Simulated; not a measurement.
**What Ti2NO2 monolayer distorts into**

Which phase does Ti2NO2 monolayer fall into along its unstable mode, and how much energy does it gain?

Main program and level: unnamed code; DFT PBEsol, scalar-relativistic, plane waves, PAW.

## (1) Starting point

The cell holds 5 atoms: 1 N, 2 Ti and 2 O. Cell: a = 2.963 Å, b = 2.963 Å, c = 32.600 Å, α = 90.0°, β = 90.0°, γ = 120.0°. Vacuum lies along c.

## (2) Response at finite wavevector

The cell comes from relaxations at this level that are not shown. Stability and thermal properties need the whole zone. Linear response on a 4×4×1 q mesh gives force constants as far as a supercell of that size would.

input.yaml reads:

```yaml
crystal:
  lattice:
    - [2.9632054967, 0.0, 0.0]
    - [-1.4816027483, 2.5662112368, 0.0]
    - [0.0, 0.0, 32.6]
  atoms:
    - { symbol: "N", position: [0.0, 0.0, 0.3067484663] }
    - { symbol: Ti, position: [0.3333333333, 0.6666666667, 0.3451694376] }
    - { symbol: Ti, position: [0.6666666667, 0.3333333333, 0.268327495] }
    - { symbol: O, position: [0.6666666667, 0.3333333333, 0.3741379491] }
    - { symbol: O, position: [0.3333333333, 0.6666666667, 0.2393589835] }
  periodic: [true, true, false]
kpoints:
  mp_grid: { grid: [20, 20, 1] }
hamiltonian:
  xc: pbesol
scf:
  occupations: { method: methfessel_paxton, width: 0.15 }
output:
  eigenvalues: true
phonons:
  method: dfpt
  qmesh: [4, 4, 1]
  temperatures: { t_max: 1000, t_step: 50 }
  qpath:
    path:
      - [0.0, 0.0, 0.0]
      - [0.5, 0.0, 0.0]
      - [0.33333333, 0.33333333, 0.0]
      - [0.0, 0.0, 0.0]
    npoints: 10
```

Command:

```sh
> dft run input.yaml --threads 8 --pin off --max-ram 14336MiB --backend cpu --events-out ev --progress --plain --runs-dir out
```

Numbers of over 12 decimals in the logs are rounded to 6 here.

Output:

```text
Warning: crystal.symmetry: narrowed to the stabiliser of the run's FFT grids — unitary ops 12 → 6. A phonons.method: dfpt run fills in the rows of the dynamical matrix that it does not solve by its symmetry operations, which is exact only for operations that map its FFT grids onto themselves: filled in by any other, the frequencies could depend on the order in which like atoms are typed, or, by more than the grids' own error, on where the crystal sits among the grids' points. Excluded: 6 operations. The run can therefore solve more perturbations, solve them on more k-points, or both, and cost more. [rest of the remark cut]
Engine: dft, aarch64-unknown-linux-gnu
Pseudopotentials: kind: paw
Pseudopotential: N, paw, valence charge 5, recommended cutoff 420 eV (normal), N.paw
Pseudopotential: Ti, paw, valence charge 12, recommended cutoff 420 eV (normal), Ti.paw
Pseudopotential: O, paw, valence charge 6, recommended cutoff 420 eV (normal), O.paw
Functional definition: PBEsol
  exchange = pbesol_x
  correlation = pbesol_c
Crystal: 5 atoms, lattice volume = 247.897 Å³
Basis set: ecut = 420 eV, 4729 PW (Γ), exchange–correlation on 40×40×450 points (8 copies of the dense FFT grid, shifted against one another)
Bands: 26, of which v1, the nominal top of the filled ones, is band 21 counted from 1 (20 counted from 0)
Symmetry: 12 space group operations
k-points: 44 of 400 (irreducible under 6 space group operations, time reversal used)
Non-local potential: N, projectors of the file, l = 0: 2, l = 1: 2, l = 2: 1
Non-local potential: Ti, projectors of the file, l = 0: 3, l = 1: 2, l = 2: 3, l = 3: 1
Non-local potential: O, projectors of the file, l = 0: 2, l = 1: 2, l = 2: 1
PAW form: soft (Blöchl's): semilocal exchange-correlation on the pseudo side does not see the compensation charge
PAW frozen core: N, regenerated for the run's functional, and the local potential with it (the file was generated under x = pbe(κ = 0.804, μ = 0.219515), c = pbe(β = 0.066725))
PAW frozen core: Ti, regenerated for the run's functional, and the local potential with it (the file was generated under x = pbe(κ = 0.804, μ = 0.219515), c = pbe(β = 0.066725))
PAW frozen core: O, regenerated for the run's functional, and the local potential with it (the file was generated under x = pbe(κ = 0.804, μ = 0.219515), c = pbe(β = 0.066725))
PAW one-centre angular grid: N, 110 points (default); XC on 64 Gauss nodes
PAW one-centre angular grid: Ti, 590 points (default); XC on 64 Gauss nodes
PAW one-centre angular grid: O, 110 points (default); XC on 64 Gauss nodes
Initial density: superposition of atomic densities (neutral atoms: chi_scale 0, normalization atom), corrected by the library's trained network
Initial wavefunctions: pseudopotential atomic-orbital guess
Functional: x = pbesol(κ = 0.804, μ = 0.123457), c = pbesol(β = 0.046)
SCF iter   1: F=—  HF=-6455.476791 eV  |F-HF|=—  |Δ(HF+E_count)|=         —  Δρ=7.38e-3  dr2=1.59e-1  ethr=1.77e-3  ⟨swp⟩=9.7  Hψ=7690  notcnv=0
preconditioner: auto → LDOS  [metal: Δε(μ)=0.017 eV  Ē_g=9.207 eV  σ=0.150 eV  W_gap=0.10  n_scr=20 (ndim 8)  ℏωp=11.8 eV  f_vac=0.779  D(μ)=3.60/eV (n_scr^D=16)  β→1.0]
SCF iter   2: F=—  HF=-6455.453068 eV  |F-HF|=—  |Δ(HF+E_count)|=   2.37e-2  S|Δr|=    0.00e0  Δρ=5.12e-3  dr2=5.00e-2  ethr=3.87e-4  ⟨swp⟩=3.3  Hψ=2800  notcnv=0  defer=33
SCF iter   3: F=—  HF=-6455.442444 eV  |F-HF|=—  |Δ(HF+E_count)|=   1.06e-2  S|Δr|=    0.00e0  Δρ=4.80e-4  dr2=7.25e-4  ethr=1.22e-4  ⟨swp⟩=2.9  Hψ=1976  notcnv=0  defer=33
SCF iter   4: F=—  HF=-6455.442696 eV  |F-HF|=—  |Δ(HF+E_count)|=   2.52e-4  S|Δr|=    0.00e0  Δρ=1.66e-4  dr2=3.26e-5  ethr=1.77e-6  ⟨swp⟩=3.3  Hψ=2526  notcnv=0  defer=33
SCF iter   5: F=—  HF=-6455.442709 eV  |F-HF|=—  |Δ(HF+E_count)|=   1.29e-5  S|Δr|=    0.00e0  Δρ=3.73e-5  dr2=1.81e-6  ethr=7.95e-8  ⟨swp⟩=3.2  Hψ=2515  notcnv=0  defer=33
SCF iter   6: F=—  HF=-6455.442712 eV  |F-HF|=—  |Δ(HF+E_count)|=   2.47e-6  S|Δr|=    0.00e0  Δρ=1.32e-5  dr2=2.69e-7  ethr=4.41e-9  ⟨swp⟩=3.5  Hψ=2642  notcnv=0  defer=8
SCF iter   7: F=—  HF=-6455.442712 eV  |F-HF|=—  |Δ(HF+E_count)|=   2.26e-7  S|Δr|=    0.00e0  Δρ=2.79e-6  dr2=1.36e-8  ethr=6.57e-10  ⟨swp⟩=3.2  Hψ=2472  notcnv=0  defer=7
SCF iter   8: F=—  HF=-6455.442712 eV  |F-HF|=—  |Δ(HF+E_count)|=   1.16e-7  S|Δr|=    0.00e0  Δρ=5.47e-7  dr2=6.59e-10  ethr=3.31e-11  ⟨swp⟩=3.5  Hψ=2682  notcnv=0  defer=7
SCF iter   9: F=—  HF=-6455.442712 eV  |F-HF|=—  |Δ(HF+E_count)|=   8.52e-9  S|Δr|=    0.00e0  Δρ=9.05e-8  dr2=2.12e-11  ethr=1.61e-12  ⟨swp⟩=3.8  Hψ=2735  notcnv=0  defer=7
SCF iter  10: F=-6455.442712 eV  HF=-6455.442712 eV  |F-HF|=2.27e-11  |Δ(HF+E_count)|=  1.02e-10  S|Δr|=    0.00e0  Δρ=2.11e-8  dr2=1.03e-12  ethr=1.00e-12  ⟨swp⟩=18.0  Hψ=9230  notcnv=0
SCF 1 converged in 10 iterations: F = -6455.442712 eV  dr2 = 1.03e-12
  greatest PAW one-centre occupation: 0.999 electrons in one spin orbital (limit 2), on the Ti atom at site 2 (counted from 0), in its partial waves of l = 0
phonons: the bands overlap, so this run is a metal and interpolates without the dipole-dipole term. If the crystal is really an insulator or semiconductor, its LO-TO splitting is missing
NSCF: frozen V_eff on 44 k-points
NSCF: frozen V_eff on 111 k-points
DFPT response loops at q = (0, 0, 0) (fractional): preconditioner auto → none (partly filled bands, converged f_vac=0.778); β = 0.50; Broyden in place of MSR1
NSCF: frozen V_eff on 420 k-points
DFPT response loops at q = (0, 0.25, 0) (fractional): mixed as the last ones told, above
NSCF: frozen V_eff on 222 k-points
DFPT response loops at q = (0, -0.5, 0) (fractional): mixed as the last ones told, above
NSCF: frozen V_eff on 800 k-points
DFPT response loops at q = (0.25, 0.25, 0) (fractional): mixed as the last ones told, above
SCF converged after 10 iterations
Stability not checked: this state was not tested for a lower state beside it, because cold or Methfessel-Paxton smearing, or corrected tetrahedra, fill the levels in a way that the test cannot read (fill_not_monotonic; see scf.lower_state_search)
Free energy (F): -6455.442712 eV
Harris-Foulkes:  -6455.442712 eV  (|F-HF|=2.27e-11)
Internal energy: -6455.438657 eV  (E = F + TS)
E sigma→0 (E₀):  -6455.441698 eV
Entropy (-TS):   -0.004055 eV (-0.811 meV/atom)
Fermi energy:    -5.826480 eV
--- Per-component energies (eV) ---
  E_band       = -1076.693315
  E_kinetic    = 1028.908406
  E_local      = -128703.528651  (includes V_loc(G=0)·N_el)
  E_nonlocal   = 153.598102
  E_hartree    = 63690.592733
  E_xc         = -402.117758
  E_vxc        = -510.652984  (∫ρ·V_xc dr)
  E_paw        = -2468.732029  (= ΣΔE_a)
  E_vpaw       = -426.208984  (= ΣTr[D̂ρ^β])
  E_aug_tail   = 0.005262  (compensation charges beyond the density's cutoff)
  E_ewald      = 60245.457835
  E_core_change = 0.377443  (= ΣΔE_core)
  E_smearing   = -0.004055  (= −TS)
  E_closure    = -0.000000  (closes the sum)
  Σ components = -6455.442712   (vs F -6455.442712, Δ=0.00e0)
--- Band table (eV; the first three rows and the last of 44) ---
  k-point 0: bands = [... 17 lower, -8.6360, -8.0978, -8.0978, -5.7966, -5.7966, -5.0123, -4.8011, -4.8011, ... 1 higher]
  k-point 1: bands = [... 17 lower, -8.5605, -8.3043, -8.1983, -5.7375, -5.6887, -5.1256, -4.7971, -4.6549, ... 1 higher]
  k-point 2: bands = [... 17 lower, -8.8322, -8.4421, -8.3983, -5.7177, -5.4369, -5.1475, -4.7649, -4.4513, ... 1 higher]
  k-point 43: bands = [... 17 lower, -10.2323, -9.7187, -9.5836, -5.2407, -4.7727, -4.7517, -3.9353, -3.8096, ... 1 higher]
--- Phonons (Γ-DFPT): 10 representative perturbations + reference (Σ response iterations 50) ---
  ASR residual: 2.521e-5 → 0.000e0 eV/Å²; symmetrization residual: 4.268e-6 eV/Å²
  The last average, over the group as it would stand without the narrowing to the FFT grids, took up to 2.938e-6 eV/Å² of the zone centre's force constants
  ASR residual per site (eV/Å²): 2.23e-5 7.10e-6 1.70e-6 2.42e-5 2.52e-5
  Γ frequencies (cm⁻¹): -127.68 -127.68 0.00 0.00 0.00 237.51 237.51 296.13 354.53 354.53 502.73 502.73 596.20 607.37 666.76
--- Phonons (arbitrary-q DFPT): 4 irreducible q on the 4×4×1 mesh ---
  q = [0.0000, 0.0000, 0.0000] (star 1, of the zone-centre solve; hermiticity 3.07e-7, symmetrization 5.12e-11, taken by the last average 1.06e-7): -127.68 -127.68 -0.00 0.00 0.00 237.51 237.51 296.13 354.53 354.53 502.73 502.73 596.20 607.37 666.76
  q = [0.0000, 0.2500, 0.0000] (star 6, 15 solved perturbations on 210 of 400 k-point pairs; hermiticity 6.81e-7, symmetrization 7.69e-8, taken by the last average 1.57e-7): -247.93 -124.28 122.25 161.63 233.91 244.48 273.49 340.92 353.73 372.44 477.14 478.15 558.69 559.77 628.02
  q = [0.0000, -0.5000, 0.0000] (star 3, 15 solved perturbations on 111 of 400 k-point pairs; hermiticity 6.02e-5, symmetrization 2.13e-5, taken by the last average 1.43e-6): 50.23 193.52 195.90 228.82 299.98 348.74 381.25 388.14 396.04 415.23 486.39 524.49 533.60 551.34 632.68
  q = [0.2500, 0.2500, 0.0000] (star 6, 10 solved perturbations in 3050 linear systems a pass and spin channel, the states on 400 of 400 k-point pairs; hermiticity 3.21e-7, symmetrization 7.64e-11, taken by the last average 2.00e-7): -222.69 68.27 219.47 222.34 276.45 298.27 391.97 406.27 426.41 437.79 480.08 530.93 540.19 548.02 611.14
  sum rule: each row above includes the acoustic sum rule's correction from the zone centre's row sums; it moved no ω² by more than (0.66 cm⁻¹)²
  mesh force constants: q→R imaginary residual 2.75e-18; ASR residual 2.521e-5 → 0.000e0 eV/Å²; symmetrization residual 1.776e-14 eV/Å²
  interpolated dispersion: 31 rows × 15 modes
  density of states and harmonic sums: on the 24×24×1 q-mesh, interpolated from the force constants of a 4×4×1 supercell (no non-analytic term)
  largest difference from the sums on the solved wave vectors: F 4.71e-2 eV, S 6.39e-5 and C_V 2.16e-5 eV/K
  zero-point energy: 0.320425 eV/cell   skipped modes (ω ≤ 0): 79, of them read as no rigid motion or as one in doubt: 76 (1.236e0 modes/cell left out, lowest -273.96 cm⁻¹)   left out of the sums: 8.28e-2 of the cell's modes: C_V's classical limit lies that fraction below 3 k_B per atom; for a crystal, a wire or a layer, F and S can be off by more, and a phonons.interpolated_qmesh denser along its periods is the remedy for the sampling
```

Wall time 14 min (8 threads of Arm Neoverse V2, shared host); peak memory 5.3 GiB; 1.8 h of CPU time.

The column dr2 measures how far the density is from self-consistency, as an energy; F and HF (Harris–Foulkes) agree once it is small.

This run has no spin polarisation, although Ti can carry a moment.

This step gave:

```yaml
gap_on_the_k_mesh: 0 eV
sum_rule_residual_before_enforcement: 2.52e-5 eV/Å²
lowest_frequency_on_the_path: -274.0 cm⁻¹
point_group: -3m
highest_frequency_on_the_path_or_at_a_solved_wavevector: 666.8 cm⁻¹
area_per_atom: 1.521 Å²
highest_optical_mode_at_the_zone_centre_no_lo_to_term: 666.8 cm⁻¹
lowest_optical_zone_centre_mode: -127.7 cm⁻¹
lowest_mode_on_the_q_mesh_acoustic_modes_at_gamma_apart: -247.9 cm⁻¹
```

Frequencies (cm⁻¹) solved at each irreducible wavevector; negative means imaginary. Frequencies by wavevector, by row:

```
q in reciprocal lattice units  star  mode 1  mode 2  mode 3  mode 4  mode 13  mode 14  mode 15
                        0 0 0     1  -127.7  -127.7       0       0    596.2    607.4    666.8
                     0 0.25 0     6  -247.9  -124.3   122.2   161.6    558.7    559.8      628
                     0 -0.5 0     3    50.2   193.5   195.9   228.8    533.6    551.3    632.7
                  0.25 0.25 0     6  -222.7    68.3   219.5   222.3    540.2      548    611.1
```

Interpolated from a 4×4×1 q mesh. The phonon branches at the labelled points (cm⁻¹):

```
  point  branch 1  branch 2  branch 3  branch 4  branch 12  branch 13  branch 14  branch 15
      Γ      -128      -128         0         0        503        596        607        667
halfway      -248      -124       122       162        478        559        560        628
      M        50       194       196       229        524        534        551        633
halfway      -149       165       191       219        530        536        552        619
      K       -94       104       104       249        521        542        542        606
halfway      -274        95       121       142        496        550        557        623
      Γ      -128      -128         0         0        503        596        607        667
```

Symmetry leaves 4 wavevectors to solve. The lowest mode among them, the acoustic zeros apart, lies at q = (0, 0.25, 0) and is imaginary, 247.9i cm⁻¹, so the energy falls along it. Between them the interpolated path dips to 274i cm⁻¹.

## (3) The mode frozen in, largest atomic shift 0 Å

The mode followed lies at Γ with frequency 127.7i cm⁻¹ and is 2-fold degenerate, one of the unstable modes though not the softest. At small amplitude the distorted cell has space group no. 12 by a symmetry search on the positions. The undistorted cell that holds it gives the zero of energy on the same k mesh.

input.yaml, the sections that differ from step 2:

```yaml
kpoints:
  mp_grid: { grid: [18, 18, 1] }
output:
  forces: true
  stress: true
  eigenvalues: true
# crystal, hamiltonian, scf: as in step 2
# phonons: removed
```

Output:

```text
[...]
Crystal: 5 atoms, lattice volume = 247.897 Å³
Basis set: ecut = 420 eV, 4729 PW (Γ), exchange–correlation on 40×40×450 points (8 copies of the dense FFT grid, shifted against one another)
Bands: 26, of which v1, the nominal top of the filled ones, is band 21 counted from 1 (20 counted from 0)
Symmetry: 12 space group operations
[...]
k-points: 37 of 324
[...]
k-point 0: bands = [... 17 lower, -8.6368, -8.0987, -8.0987, -5.7982, -5.7982, -5.0135, -4.8027, -4.8027, ... 1 higher]
  k-point 1: bands = [... 17 lower, -8.5469, -8.3493, -8.2212, -5.7300, -5.6669, -5.1398, -4.7973, -4.6335, ... 1 higher]
  k-point 2: bands = [... 17 lower, -8.9712, -8.5065, -8.3719, -5.7373, -5.3776, -5.1234, -4.7499, -4.4102, ... 1 higher]
  k-point 36: bands = [... 17 lower, -10.2647, -9.6555, -9.6555, -5.2081, -4.7840, -4.7840, -3.9294, -3.7968, ... 1 higher]
[key lines of the parts left out:]
SCF converged after 7 iterations
Free energy (F): -6455.443058 eV
Fermi energy:    -5.829122 eV
P = ½ c Tr σ = 0.0000 N/m
```

Run time: 2.2 s. Hardware: 8 threads; peak memory 0.81 GiB; 16 s of CPU time.

This run has no spin polarisation although its electron count is odd.

This step gave:

| Item | Value |
| --- | --- |
| energy from the undistorted cell | 0 meV/atom |

## (4) The mode frozen in, largest atomic shift 0.04 Å

The atoms are moved along the unstable eigenvector, the largest shift by 0.04 Å, with the cell fixed.

input.yaml, the sections that differ from step 3:

```yaml
crystal:
  lattice:
    - [2.9632054967, 0.0, 0.0]
    - [-1.4816027483, 2.5662112368, 0.0]
    - [0.0, 0.0, 32.6]
  atoms:
    - { symbol: "N", position: [0.0, 0.0, 0.3067484663] }
    - { symbol: Ti, position: [0.3489205147, 0.6744602574, 0.3451694376] }
    - { symbol: Ti, position: [0.6510794853, 0.3255397426, 0.268327495] }
    - { symbol: O, position: [0.658248064, 0.329124032, 0.3741379491] }
    - { symbol: O, position: [0.341751936, 0.670875968, 0.2393589835] }
  periodic: [true, true, false]
# kpoints, hamiltonian, scf, output: as in step 3
```

Output:

```text
[...]
Crystal: 5 atoms, lattice volume = 247.897 Å³
Basis set: ecut = 420 eV, 4729 PW (Γ), exchange–correlation on 40×40×450 points (8 copies of the dense FFT grid, shifted against one another)
Bands: 26, of which v1, the nominal top of the filled ones, is band 21 counted from 1 (20 counted from 0)
Symmetry: 4 space group operations
[...]
k-points: 91 of 324
[...]
k-point 0: bands = [... 17 lower, -8.6216, -8.1528, -8.0515, -5.8329, -5.6616, -4.9757, -4.7668, -4.6815, ... 1 higher]
  k-point 1: bands = [... 17 lower, -8.5466, -8.3273, -8.2321, -5.7598, -5.5755, -5.0572, -4.7086, -4.5830, ... 1 higher]
  k-point 2: bands = [... 17 lower, -8.9509, -8.5490, -8.3336, -5.7815, -5.3426, -4.9829, -4.6760, -4.3611, ... 1 higher]
  k-point 90: bands = [... 17 lower, -10.3740, -9.2329, -9.2189, -6.0266, -4.6441, -4.0475, -3.8099, -3.7819, ... 1 higher]
[key lines of the parts left out:]
SCF converged after 7 iterations
Free energy (F): -6455.447325 eV
Fermi energy:    -5.788124 eV
P = ½ c Tr σ = 0.3490 N/m
```

Elapsed: 4.9 s, on 8 threads; peak memory 0.99 GiB.

Numbers from this step:

```yaml
energy_from_the_undistorted_cell: -0.94 meV/atom
```

The energy, extrapolated to zero smearing, is -0.94 meV/atom against the undistorted cell.

## (5) Energy along the mode, all amplitudes (two of the runs are shown above)

An imaginary frequency means negative curvature, so the energy should fall and then rise again as anharmonic terms take over.

This step gave:

```
depth at the lowest point sampled  : 0.94 meV/atom
largest atomic shift at that point : 0.04 Å
```

Energy from the parent against largest shift of an atom, one sign:

```
largest shift of an atom, one sign (Å)  energy from the parent (meV/atom)
                                0.0000                                  0
                                0.0400                              -0.94
                                0.0800                             -0.599
                                0.1400                               13.7
```

Displacement at unit largest shift by atom:

```
atom   x (Å)   y (Å)  z (Å)   size
  N1   0.000   0.000  0.000  0.000
 Ti2   0.866   0.500  0.000  1.000
 Ti3  -0.866  -0.500  0.000  1.000
  O4  -0.468  -0.270  0.000  0.540
  O5   0.468   0.270  0.000  0.540
```

The lowest of the steps tried is at 0.04 Å, 0.94 meV/atom below the parent; the bottom of the well need not coincide with a step.

(Continued in part 2 of 3.)

[Logs are printed without paths, hosts, clocks, repeated set-up lines and the standing remarks that a program may print on its own settings, such as how far it seeks lower states.]

[Hosts, paths, dates, database ids (printed as entryN), source tags and the programs' standing remarks are cut or masked in the printed files.]
